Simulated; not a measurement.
## Surface bands of Na(100), 11 layers

Wanted: the surface levels of Na(100), 11 layers, and its levels against the vacuum.

Main program and level: unnamed code; plane-wave DFT, r2SCAN, built-in PAW.

### Step 1. Set-up

The cell holds 11 atoms: 11 Na. Its edges and angles: a = 4.230 Å, b = 4.230 Å, c = 39.150 Å, α = 90.0°, β = 90.0°, γ = 90.0°. Vacuum lies along c.

### Step 2. Relaxation

The structure is relaxed first, because levels and dipoles at a surface follow the positions of the outer atoms.

input.yaml

```yaml
crystal:
  lattice:
    - [4.23, 0.0, 0.0]
    - [0.0, 4.23, 0.0]
    - [0.0, 0.0, 39.15]
  atoms:
    - { symbol: Na, position: [0.0, 0.0, 0.2298850575] }
    - { symbol: Na, position: [0.5, 0.5, 0.283908046] }
    - { symbol: Na, position: [0.0, 0.0, 0.3379310345] }
    - { symbol: Na, position: [0.5, 0.5, 0.391954023] }
    - { symbol: Na, position: [0.0, 0.0, 0.4459770115] }
    - { symbol: Na, position: [0.5, 0.5, 0.5] }
    - { symbol: Na, position: [0.0, 0.0, 0.5540229885] }
    - { symbol: Na, position: [0.5, 0.5, 0.608045977] }
    - { symbol: Na, position: [0.0, 0.0, 0.6620689655] }
    - { symbol: Na, position: [0.5, 0.5, 0.716091954] }
    - { symbol: Na, position: [0.0, 0.0, 0.7701149425] }
kpoints:
  mp_grid: { grid: [10, 10, 1] }
hamiltonian:
  xc: r2scan
scf:
  occupations: { method: fermi_dirac, width: 0.1 }
  convergence: { dr2_threshold: 1.0e-08 }
efield:
  axis: 3
  dipole_correction: true
  ramp_position: 0.97
  ramp_width: 0.06
relax:
  f_tol: 0.01
  max_steps: 60
  constraints: [{ sites: [3, 4, 5, 6, 7] }]
output:
  write_potential: true
  write_density: true
  volumetric_format: npy
```

Run with:

```
$ dft run input.yaml --threads 4 --pin off --max-ram 6144MiB --backend cpu --events-out ev --progress --plain --runs-dir out
```

Numbers of over 12 decimals in the logs are rounded to 6 here.

What it wrote:

```text
Engine: dft, x86_64-unknown-linux-gnu
Pseudopotentials: kind: paw
Pseudopotential: Na, paw, valence charge 9, recommended cutoff 500 eV (meta_gga), Na.paw
Functional definition: r2SCAN
  parameter k0 = 0.174
  parameter k1 = 0.065
  parameter a1 = 4.9479
  exchange = r2scan_x(k0 = k0, k1 = k1, a1 = a1)
  correlation = r2scan_c
Crystal: 11 atoms, lattice volume = 700.507 Å³
Basis set: ecut = 500 eV, 17815 PW (Γ), exchange–correlation on 128×128×1152 points (64 copies of the dense FFT grid, shifted against one another)
Bands: 61, of which v1, the nominal top of the filled ones, is band 50 counted from 1 (49 counted from 0)
Symmetry: 8 space group operations
k-points: 21 of 100
Non-local potential: Na, projectors of the file, l = 0: 3, l = 1: 2, l = 2: 1
PAW form: soft (Blöchl's): semilocal exchange-correlation on the pseudo side does not see the compensation charge
PAW frozen core: Na, regenerated for the run's functional (the file was generated under x = pbe(κ = 0.804, μ = 0.219515), c = pbe(β = 0.066725))
PAW one-centre angular grid: Na, 302 points (default); XC on 339 of its mesh's 2595 points in the sphere
Initial density: superposition of atomic densities (neutral atoms: chi_scale 0, normalization atom), corrected by the library's trained network
Initial wavefunctions: pseudopotential atomic-orbital guess
Functional: x = r2scan, c = r2scan; τ floored in thin density (d = 2e-4 eV/Å³)
SCF iter   1: F=—  HF=-16374.422299 eV  |F-HF|=—  |Δ(HF+E_count)|=         —  Δρ=5.71e-3  dr2=2.28e0  dr2_τ=1.30e-3  ethr=1.77e-3  p=0.000 e·Å  D=9.90e-14 V/Å  ΔV_dip=-0.00 eV  dr2_dipole=2.18e-11  V_vac-E_F(+/−)=2.80/2.80 eV  ⟨swp⟩=11.7  Hψ=5962  notcnv=0  defer=4
efield: sawtooth ramp at fractional position 0.9700 (set: `efield.ramp_position`, or a place that a band, a saddle search or an elastic batch's reference lends), width 0.0600; the density the first Hamiltonian is built on has a dipole p = 0.000 e·Å; the dipole correction subtracts the counter field D = 9.90e-14 V/Å, which shifts the + side's vacuum level by -0.00 eV against the − side's; the planar-averaged density in the ramp window peaks in size at 9.3e-7 e/Å³
preconditioner: auto → LDOS  [metal: Δε(μ)=0.061 eV  Ē_g=3.233 eV  σ=0.100 eV  W_gap=0.15  n_scr=92 (ndim 8)  ℏωp=4.7 eV  f_vac=0.379  D(μ)=5.02/eV (n_scr^D=14)  β→1.0]
SCF iter   2: F=—  HF=-16374.340588 eV  |F-HF|=—  |Δ(HF+E_count)|=   8.17e-2  Δρ=3.62e-3  dr2=4.87e-2  dr2_τ=8.81e-4  ethr=1.77e-3  p=0.000 e·Å  D=1.01e-7 V/Å  ΔV_dip=-0.00 eV  dr2_dipole=3.48e-10  V_vac-E_F(+/−)=2.54/2.54 eV  ⟨swp⟩=3.4  Hψ=2690  notcnv=0  defer=6
SCF iter   3: F=—  HF=-16374.308968 eV  |F-HF|=—  |Δ(HF+E_count)|=   3.16e-2  Δρ=7.33e-4  dr2=2.01e-3  dr2_τ=2.40e-5  ethr=4.92e-5  p=0.000 e·Å  D=4.98e-7 V/Å  ΔV_dip=-0.00 eV  dr2_dipole=7.91e-13  V_vac-E_F(+/−)=2.62/2.62 eV  ⟨swp⟩=2.0  Hψ=2549  notcnv=0  defer=6
SCF iter   4: F=—  HF=-16374.308196 eV  |F-HF|=—  |Δ(HF+E_count)|=   7.72e-4  Δρ=8.60e-5  dr2=1.82e-4  dr2_τ=2.99e-6  ethr=2.03e-6  p=0.000 e·Å  D=1.78e-7 V/Å  ΔV_dip=-0.00 eV  dr2_dipole=1.82e-11  V_vac-E_F(+/−)=2.63/2.63 eV  ⟨swp⟩=2.0  Hψ=2354  notcnv=0  defer=6
SCF iter   5: F=—  HF=-16374.308289 eV  |F-HF|=—  |Δ(HF+E_count)|=   9.34e-5  Δρ=1.75e-5  dr2=4.72e-5  dr2_τ=5.74e-8  ethr=1.84e-7  p=0.000 e·Å  D=1.26e-7 V/Å  ΔV_dip=-0.00 eV  dr2_dipole=5.25e-12  V_vac-E_F(+/−)=2.65/2.65 eV  ⟨swp⟩=2.0  Hψ=1426  notcnv=0  defer=6
SCF iter   6: F=—  HF=-16374.308306 eV  |F-HF|=—  |Δ(HF+E_count)|=   1.67e-5  Δρ=4.87e-6  dr2=1.71e-6  dr2_τ=3.28e-9  ethr=4.77e-8  p=0.000 e·Å  D=2.20e-8 V/Å  ΔV_dip=-0.00 eV  dr2_dipole=9.32e-14  V_vac-E_F(+/−)=2.65/2.65 eV  ⟨swp⟩=1.9  Hψ=1331  notcnv=0  defer=6
SCF iter   7: F=—  HF=-16374.308464 eV  |F-HF|=—  |Δ(HF+E_count)|=   1.58e-4  Δρ=2.21e-6  dr2=2.43e-7  dr2_τ=4.17e-10  ethr=1.73e-9  p=0.000 e·Å  D=1.07e-8 V/Å  ΔV_dip=-0.00 eV  dr2_dipole=2.63e-14  V_vac-E_F(+/−)=2.65/2.65 eV  ⟨swp⟩=2.0  Hψ=1376  notcnv=0  defer=6
SCF iter   8: F=—  HF=-16374.308464 eV  |F-HF|=—  |Δ(HF+E_count)|=   5.61e-9  Δρ=5.57e-7  dr2=1.85e-8  dr2_τ=3.95e-11  ethr=2.45e-10  p=0.000 e·Å  D=1.73e-9 V/Å  ΔV_dip=-0.00 eV  dr2_dipole=3.73e-14  V_vac-E_F(+/−)=2.65/2.65 eV  ⟨swp⟩=2.0  Hψ=1484  notcnv=0  defer=6
SCF iter   9: F=-16374.308464 eV  HF=-16374.308464 eV  |F-HF|=8.80e-10  |Δ(HF+E_count)|=   1.03e-9  Δρ=8.27e-8  dr2=1.13e-9  dr2_τ=1.00e-12  ethr=1.01e-11  p=-0.000 e·Å  D=-1.00e-9 V/Å  ΔV_dip=0.00 eV  dr2_dipole=1.68e-15  V_vac-E_F(+/−)=2.65/2.65 eV  ⟨swp⟩=7.5  Hψ=6006  notcnv=0
SCF 1 converged in 9 iterations: F = -16374.308464 eV  dr2 = 1.13e-9
  greatest PAW one-centre occupation: 1.000 electrons in one spin orbital (limit 2), on the Na atom at site 5 (counted from 0), in its partial waves of l = 0
relax step   1: F+E_penalty+E_count = -16374.30846413 eV  Δ(F+E_penalty+E_count) = +0.000e0 eV  max|allowed force component| = 1.549e-2 eV/Å  Δτ_max = 0.0000 Å  (9 SCF iters, accepted)
Initial density: handed on by an earlier stage of this run
Initial wavefunctions: those handed on with the density
iter 1 solved again at ethr=1.98e-8 eV; its pass at ethr=3.10e-3 eV (dr2=1.96e-5 eV) is discarded
SCF iter   1: F=—  HF=-16374.307264 eV  |F-HF|=—  |Δ(HF+E_count)|=         —  Δρ=2.06e-5  dr2=1.90e-5  dr2_τ=5.86e-4  ethr=1.98e-8  p=-0.000 e·Å  D=-1.00e-9 V/Å  ΔV_dip=0.00 eV  dr2_dipole=1.97e-14  V_vac-E_F(+/−)=2.65/2.65 eV  ⟨swp⟩=2.8  Hψ=3400  notcnv=0  defer=6
efield: sawtooth ramp at fractional position 0.9700 (set: `efield.ramp_position`, or a place that a band, a saddle search or an elastic batch's reference lends), width 0.0600; the density the first Hamiltonian is built on has a dipole p = -0.000 e·Å; the dipole correction subtracts the counter field D = -1.00e-9 V/Å, which shifts the + side's vacuum level by +0.00 eV against the − side's; the planar-averaged density in the ramp window peaks in size at 1.3e-6 e/Å³
preconditioner: auto → LDOS  [metal: Δε(μ)=0.053 eV  Ē_g=3.169 eV  σ=0.100 eV  W_gap=0.13  n_scr=92 (ndim 8)  ℏωp=4.7 eV  f_vac=0.379  D(μ)=4.92/eV (n_scr^D=14)  β→1.0]
SCF iter   2: F=—  HF=-16374.308436 eV  |F-HF|=—  |Δ(HF+E_count)|=   1.17e-3  Δρ=2.07e-5  dr2=4.21e-6  dr2_τ=3.15e-7  ethr=1.91e-8  p=-0.000 e·Å  D=-1.80e-9 V/Å  ΔV_dip=0.00 eV  dr2_dipole=2.90e-14  V_vac-E_F(+/−)=2.65/2.65 eV  ⟨swp⟩=2.9  Hψ=2454  notcnv=0  defer=6
SCF iter   3: F=—  HF=-16374.308599 eV  |F-HF|=—  |Δ(HF+E_count)|=   1.62e-4  Δρ=6.52e-6  dr2=7.26e-7  dr2_τ=3.03e-8  ethr=4.25e-9  p=-0.000 e·Å  D=-1.15e-9 V/Å  ΔV_dip=0.00 eV  dr2_dipole=2.91e-13  V_vac-E_F(+/−)=2.65/2.65 eV  ⟨swp⟩=2.0  Hψ=1619  notcnv=0  defer=6
[...]
preconditioner: auto → LDOS  [metal: Δε(μ)=0.048 eV  Ē_g=3.169 eV  σ=0.100 eV  W_gap=0.12  n_scr=92 (ndim 8)  ℏωp=4.7 eV  f_vac=0.378  D(μ)=4.92/eV (n_scr^D=14)  β→1.0]
SCF iter   2: F=—  HF=-16374.308665 eV  |F-HF|=—  |Δ(HF+E_count)|=   2.18e-2  Δρ=8.94e-5  dr2=1.35e-4  dr2_τ=5.90e-6  ethr=7.39e-7  p=-0.000 e·Å  D=-4.39e-8 V/Å  ΔV_dip=0.00 eV  dr2_dipole=3.23e-12  V_vac-E_F(+/−)=2.64/2.64 eV  ⟨swp⟩=2.8  Hψ=2675  notcnv=0  defer=6
SCF iter   3: F=—  HF=-16374.308683 eV  |F-HF|=—  |Δ(HF+E_count)|=   1.84e-5  Δρ=3.16e-5  dr2=2.19e-5  dr2_τ=7.22e-7  ethr=1.36e-7  p=0.000 e·Å  D=5.59e-9 V/Å  ΔV_dip=-0.00 eV  dr2_dipole=1.48e-14  V_vac-E_F(+/−)=2.65/2.65 eV  ⟨swp⟩=1.9  Hψ=1323  notcnv=0  defer=6
SCF iter   4: F=—  HF=-16374.308685 eV  |F-HF|=—  |Δ(HF+E_count)|=   1.91e-6  Δρ=5.54e-6  dr2=1.00e-6  dr2_τ=3.86e-9  ethr=2.21e-8  p=0.000 e·Å  D=7.34e-9 V/Å  ΔV_dip=-0.00 eV  dr2_dipole=4.27e-15  V_vac-E_F(+/−)=2.65/2.65 eV  ⟨swp⟩=2.0  Hψ=1600  notcnv=0  defer=6
SCF iter   5: F=—  HF=-16374.308848 eV  |F-HF|=—  |Δ(HF+E_count)|=   1.63e-4  Δρ=3.92e-6  dr2=6.89e-8  dr2_τ=6.58e-9  ethr=1.01e-9  p=0.000 e·Å  D=2.64e-9 V/Å  ΔV_dip=-0.00 eV  dr2_dipole=2.78e-15  V_vac-E_F(+/−)=2.65/2.65 eV  ⟨swp⟩=2.0  Hψ=2231  notcnv=0  defer=6
SCF iter   6: F=-16374.308848 eV  HF=-16374.308848 eV  |F-HF|=3.79e-9  |Δ(HF+E_count)|=   2.28e-8  Δρ=4.31e-7  dr2=6.66e-9  dr2_τ=1.11e-10  ethr=1.01e-11  p=0.000 e·Å  D=3.19e-9 V/Å  ΔV_dip=-0.00 eV  dr2_dipole=1.10e-15  V_vac-E_F(+/−)=2.65/2.65 eV  ⟨swp⟩=7.8  Hψ=6867  notcnv=0
SCF 3 converged in 6 iterations: F = -16374.308848 eV  dr2 = 6.66e-9
relax step   3: F+E_penalty+E_count = -16374.30884797 eV  Δ(F+E_penalty+E_count) = -2.490e-4 eV  max|allowed force component| = 2.153e-4 eV/Å  Δτ_max = 0.0155 Å  (6 SCF iters, accepted)
NSCF: frozen V_eff on 21 k-points
the band table was solved once a step of the walk had ended and its energy, with any forces and stress, was formed, with the checks that follow a solve (6131 applications of the Hamiltonian). They found nothing against the state; the energy, forces and stress were not computed again (output.eigenvalues in the input reference)
iter 1 solved again at ethr=6.76e-12 eV; its pass at ethr=3.10e-3 eV (dr2=6.69e-9 eV) is discarded
SCF iter   1: F=—  HF=-16374.308848 eV  |F-HF|=—  |Δ(HF+E_count)|=         —  Δρ=4.31e-7  dr2=6.66e-9  dr2_τ=1.11e-10  ethr=6.76e-12  p=0.000 e·Å  D=3.19e-9 V/Å  ΔV_dip=-0.00 eV  dr2_dipole=1.13e-15  V_vac-E_F(+/−)=2.65/2.65 eV  ⟨swp⟩=1.0  Hψ=4624  notcnv=0
efield: sawtooth ramp at fractional position 0.9700 (kept from the solve that this one continues, or follows in the run), width 0.0600; the density the first Hamiltonian is built on has a dipole p = 0.000 e·Å; the dipole correction subtracts the counter field D = 3.19e-9 V/Å, which shifts the + side's vacuum level by -0.00 eV against the − side's; the planar-averaged density in the ramp window peaks in size at 1.5e-6 e/Å³
preconditioner: auto → LDOS  [metal: Δε(μ)=0.049 eV  Ē_g=3.167 eV  σ=0.100 eV  W_gap=0.12  n_scr=92 (ndim 8)  ℏωp=4.7 eV  f_vac=0.378  D(μ)=4.92/eV (n_scr^D=14)  β→1.0]
SCF iter   2: F=-16374.308848 eV  HF=-16374.308848 eV  |F-HF|=8.55e-11  |Δ(HF+E_count)|=   1.79e-9  Δρ=2.00e-7  dr2=2.69e-10  dr2_τ=2.44e-12  ethr=6.73e-12  p=0.000 e·Å  D=2.19e-9 V/Å  ΔV_dip=-0.00 eV  dr2_dipole=7.87e-15  V_vac-E_F(+/−)=2.65/2.65 eV  ⟨swp⟩=7.1  Hψ=6020  notcnv=0
SCF 4 converged in 2 iterations: F = -16374.308848 eV  dr2 = 2.69e-10
NSCF: frozen V_eff on 21 k-points
the band table was solved once a step of the walk had ended and its energy, with any forces and stress, was formed, with the checks that follow a solve (5613 applications of the Hamiltonian). They found nothing against the state; the energy, forces and stress were not computed again (output.eigenvalues in the input reference)
WARN: The output density's exchange-correlation potential varies sharply where the density is thin. Do not read a vacuum level from v_tot or v_xc, or from such a field of the output density. On a cell that repeats whose density bears no net charge and no dipole along the vacuum's axis use v_es (v_loc + v_h of the components); under efield.dipole_correction with no amplitude use v_es + v_field, which holds any externa [...]
SCF converged after 2 iterations
Free energy (F): -16374.308848 eV
Harris-Foulkes:  -16374.308848 eV  (|F-HF|=8.55e-11)
Internal energy: -16374.141562 eV  (E = F + TS)
E sigma→0 (E₀):  -16374.225205 eV
Entropy (-TS):   -0.167286 eV (-15.208 meV/atom)
Fermi energy:    -0.031803 eV
Dipole field:    D = -0.000000 V/Å  (p = -0.000000 e·Å, saw-weighted, corrected)
Work function:   Φ+ = 2.6488 eV   Φ− = 2.6488 eV
Levels:          The Fermi level and band energies are counted from a zero that moves with the ramp; work functions are not
--- Per-component energies (eV) ---
  E_band       = -2958.793328
  E_kinetic    = 1320.315332
  E_local      = -69815.013542  (includes V_loc(G=0)·N_el)
  E_nonlocal   = 1274.652262
  E_hartree    = 32690.295131
  E_xc         = -391.950104
  E_vxc        = -590.206278  (∫ρ·V_xc dr)
  E_paw        = -2945.331408  (= ΣΔE_a)
  E_vpaw       = -582.576947  (= ΣTr[D̂ρ^β])
  E_aug_tail   = -0.000010  (compensation charges beyond the density's cutoff)
  E_vtau       = 53.446950  (kinetic-family band-sum trace: ∫τ·v_τ [+ j·A + Jᵃ·Aᵃ] dr)
  E_efield     = 0.000000  (sawtooth field / dipole correction)
  E_vefield    = 0.000000  (∫n·V_field dr)
  E_ewald      = 21493.179717
  E_core_change = -0.288940  (= ΣΔE_core)
  E_smearing   = -0.167286  (= −TS)
  E_closure    = -0.000000  (closes the sum)
  Σ components = -16374.308848   (vs F -16374.308848, Δ=0.00e0)
--- Forces (eV/Å), atoms counted from 1 ---
  atom   1  Na     0.00000000     0.00000000    -0.00022796
  atom   2  Na     0.00000000     0.00000000     0.00018026
  atom   3  Na    -0.00000000     0.00000000    -0.00008390
  atom   4  Na    -0.00000000     0.00000000     0.00132414
  atom   5  Na     0.00000000     0.00000000     0.00007214
  atom   6  Na    -0.00000000     0.00000000     0.00000001
  atom   7  Na     0.00000000     0.00000000    -0.00007213
  atom   8  Na     0.00000000     0.00000000    -0.00132397
  atom   9  Na     0.00000000     0.00000000     0.00008375
  atom  10  Na     0.00000000     0.00000000    -0.00018037
  atom  11  Na     0.00000000     0.00000000     0.00022804
  max |Σ_I F_I| component: 1.63e-8 eV/Å
--- Band table (eV; the first three rows and the last of 21) ---
  k-point 0: bands = [... 46 lower, -2.9209, -2.4810, -1.9362, -1.2957, -0.5875, 0.1541, 0.9084, 1.6732, ... 7 higher]
  k-point 1: bands = [... 46 lower, -2.8288, -2.3894, -1.8452, -1.2055, -0.4984, 0.2416, 0.9932, 1.7539, ... 7 higher]
  k-point 2: bands = [... 46 lower, -2.5534, -2.1156, -1.5734, -0.9361, -0.2324, 0.5010, 1.2373, 1.9458, ... 7 higher]
  k-point 20: bands = [... 46 lower, 0.9112, 0.9112, 1.2065, 1.2065, 1.4314, 1.4466, 1.5848, 1.6203, ... 7 higher]
--- Relaxed structure (3 steps of the walk, 3 accepted, 0 SCFs on fresh bases) ---
  F+E_penalty+E_count = -16374.30884797 eV   max|allowed force component| = 2.153e-4 eV/Å
  atoms:
    - { symbol: Na, position: [0, 0.0, 0.229671] }
    - { symbol: Na, position: [0.5, 0.5, 0.284406] }
    - { symbol: Na, position: [0, 0.0, 0.338090] }
    - { symbol: Na, position: [0.5, 0.5, 0.391954023] }
    - { symbol: Na, position: [0.0, 0.0, 0.445977] }
    - { symbol: Na, position: [0.5, 0.5, 0.5] }
    - { symbol: Na, position: [0.0, 0.0, 0.5540229885] }
    - { symbol: Na, position: [0.5, 0.5, 0.608045977] }
    - { symbol: Na, position: [0, 0.0, 0.661910] }
    - { symbol: Na, position: [0.5, 0.5, 0.715594] }
    - { symbol: Na, position: [0, 0.0, 0.770329] }
```

It took 2.6 min on 4 threads of AMD EPYC 7R43, shared host; peak memory 2.9 GiB.

Relaxation path:

```tsv
step	energy less that of the first step (eV)	largest force component (eV/Å)
1	0.0000	0.0155
2	-0.0001	0.0122
3	-0.0004	0.0002
```

Forces are held to the 8 operations that the run works with; a distortion that breaks them can't arise in this run.

The atoms that moved most (Å):

```tsv
atom	dx	dy	dz	length
Na2	0.000	0.000	0.020	0.020
Na10	0.000	0.000	-0.020	0.020
Na11	0.000	0.000	0.008	0.008
Na1	0.000	0.000	-0.008	0.008
Na3	0.000	0.000	0.006	0.006
Na9	0.000	0.000	-0.006	0.006
```

This step gave:

* energy at zero smearing: -16374.2252 eV
* work function, upper face: 2.649 eV

The relaxation took 3 steps and lowered the energy by 3.8e-4 eV; the largest force on the free atoms ends at 2.1e-4 eV/Å.

The work function of the upper face is 2.65 eV.

(Part 1 of 2 ends here.)

[Logs are printed without paths, hosts, clocks, repeated set-up lines and the standing remarks that a program may print on its own settings, such as how far it seeks lower states.]

[Hosts, paths, dates, database ids (printed as entryN), source tags and the programs' standing remarks are cut or masked in the printed files.]

[Maps of the electrostatic potential energy from the program leave out the sawtooth potential of an applied field or a dipole correction, so their vacuum need not be flat; planar profiles and work functions include it.]
